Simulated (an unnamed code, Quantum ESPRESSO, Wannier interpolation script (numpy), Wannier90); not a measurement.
# free-standing square V monolayer, spacing 2.68 A: intrinsic Hall effects, part 2 of 2

How large a transverse current does the Berry curvature of free-standing square V monolayer, spacing 2.68 A drive, and how does it follow the filling?

Quantum ESPRESSO and Wannier90; PBE, plane waves, spinors with spin–orbit coupling; Wannier interpolation.

So far. Step 2 (Self-consistent run): The run ends ferromagnetic, in the typed pattern.

### 7. Check of the interpolation

Level of this step: PBE plane-wave DFT on spinors with spin-orbit coupling, PseudoDojo norm-conserving fully relativistic potentials; Wannier interpolation (Wannier90).

Before any sum the model is held against the path.

The input, w.win:

```
(the same file with)
geninterp = true
```

Started as:

```console
$ OMP_NUM_THREADS=1 postw90.x w > geninterp.out
```

The log of the run:

```text
[excerpt: banners, tables of k-points and intermediate centres left out]
                                    SYSTEM
                                    ------
                              Lattice Vectors (Ang)
                    a_1     2.680000   0.000000   0.000000
                    a_2     0.000000   2.680000   0.000000
                    a_3     0.000000   0.000000  14.000000
                   Unit Cell Volume:     100.55360  (Ang^3)
                        Reciprocal-Space Vectors (Ang^-1)
                    b_1     2.344472   0.000000   0.000000
                    b_2     0.000000   2.344472   0.000000
                    b_3     0.000000   0.000000   0.448799
 *----------------------------------------------------------------------------*
 |   Site       Fractional Coordinate          Cartesian Coordinate (Ang)     |
 +----------------------------------------------------------------------------+
 | v    1   0.00000   0.00000   0.50000   |    0.00000   0.00000   7.00000    |
 *----------------------------------------------------------------------------*
 *-------------------------------- POSTW90 -----------------------------------*
 |  Number of Wannier Functions               :                18             |
 |  Number of electrons per state             :                 1             |
 |  Scissor shift applied to conduction bands :             0.000             |
 |  Number of valence bands                   :       not defined             |
 |  Fermi energy (eV)                         :             0.000             |
 |  Output verbosity (1=low, 5=high)          :                 1             |
 |  Timing Level (1=low, 5=high)              :                 1             |
 |  Optimisation (0=memory, 3=speed)          :                 3             |
[... cut ...]
 *----------------------------------------------------------------------------*
 *----------------------------------------------------------------------------*
 *------------------------Generic Band Interpolation--------------------------*
 |  Compute Properties at given k-points      :                 T             |
 |  Calculate band gradients                  :                 F             |
 |  Write data into a single file             :                 T             |
 *----------------------------------------------------------------------------*
 *---------------------------------- K-MESH ----------------------------------*
 +----------------------------------------------------------------------------+
 |                    Distance to Nearest-Neighbour Shells                    |
 |                    ------------------------------------                    |
 |          Shell             Distance (Ang^-1)          Multiplicity         |
 |          -----             -----------------          ------------         |
 +----------------------------------------------------------------------------+
 | The b-vectors are chosen automatically                                     |
 | The following shells are used:                       1,  2                 |
 +----------------------------------------------------------------------------+
 |                        Shell   # Nearest-Neighbours                        |
 |                        -----   --------------------                        |
 |                          1               2                                 |
 |                          2               4                                 |
 +----------------------------------------------------------------------------+
 | Completeness relation is fully satisfied [Eq. (B1), PRB 56, 12847 (1997)]  |
 +----------------------------------------------------------------------------+
 |                  b_k Vectors (Ang^-1) and Weights (Ang^2)                  |
 |                  ----------------------------------------                  |
 |            No.         b_k(x)      b_k(y)      b_k(z)        w_b           |
 |            ---        --------------------------------     --------        |
 +----------------------------------------------------------------------------+
 |                           b_k Directions (Ang^-1)                          |
 |                           -----------------------                          |
 |            No.           x           y           z                         |
 |            ---        --------------------------------                     |
 +----------------------------------------------------------------------------+
 Reading restart information from file w.chk :
 written on   at 22:30:47 ... done
 *---------------------------------------------------------------------------*
 |                      Generic Band Interpolation routines                  |
 *---------------------------------------------------------------------------*
 |                                All done.                                  |
 *---------------------------------------------------------------------------*
 All done: postw90 exiting
```

Wannier model against the run's bands. Electronic bands along the path, in eV, zero at the Fermi level; # counts the bands kept:

```
  point     #2     #3     #4     #5     #6    #7    #8    #9
      Γ  -3.46  -2.61  -1.45  -0.15   0.13  0.60  0.64  1.02
halfway  -2.14  -1.84  -1.25  -0.91   0.71  0.74  0.94  1.03
      X  -1.90  -0.35   0.04   0.23   0.45  0.82  1.18  1.99
halfway  -1.52  -0.66  -0.49  -0.32  -0.03  0.80  1.89  2.22
      M  -1.53  -1.15  -1.13   0.19   1.34  1.36  1.96  3.19
halfway  -1.17  -1.14  -1.05  -0.56  -0.30  0.58  1.10  1.68
      Γ  -3.46  -2.61  -1.45  -0.15   0.13  0.60  0.64  1.02
```

The same for DFT:

```
point     #2     #3     #4     #5    #6    #7    #8    #9
    Γ  -3.46  -2.61  -1.45  -0.15  0.13  0.60  0.64  1.02
    X  -1.92  -0.34   0.06   0.34  0.45  0.63  0.82  1.62
    M  -1.53  -1.14  -1.12   0.20  1.35  1.37  1.96  3.16
    Γ  -3.46  -2.61  -1.45  -0.15  0.13  0.60  0.64  1.02
```

Numbers from this step:

| Quantity | Value |
| --- | --- |
| miss along the path near the Fermi energy, r.m.s. | 0.0504 eV |
| miss along the path near the Fermi energy, largest | 0.3667 eV |

### 8. Outcome

```json
{
  "Hall conductivities": "none obtained"
}
```

What this shows: No Hall value is taken from this chain: it ended before the sums over the zone.

[Logs and program files are shortened in this print: banners, set-up blocks, solver, clock and traceback lines can be left out without a mark of their own.]

[Logs are printed without paths, hosts, clocks, repeated set-up lines and the standing remarks that a program may print on its own settings, such as how far it seeks lower states.]

[Hosts, paths, dates, database ids (printed as entryN), source tags and the programs' standing remarks are cut or masked in the printed files.]

[Where a cell is said to come from a database of computed structures, the database is the Materials Project.]

[Lattice constants of own cells that a recipe calls measured were typed without a cited source.]

[This study's Quantum ESPRESSO runs used version 7.5.]
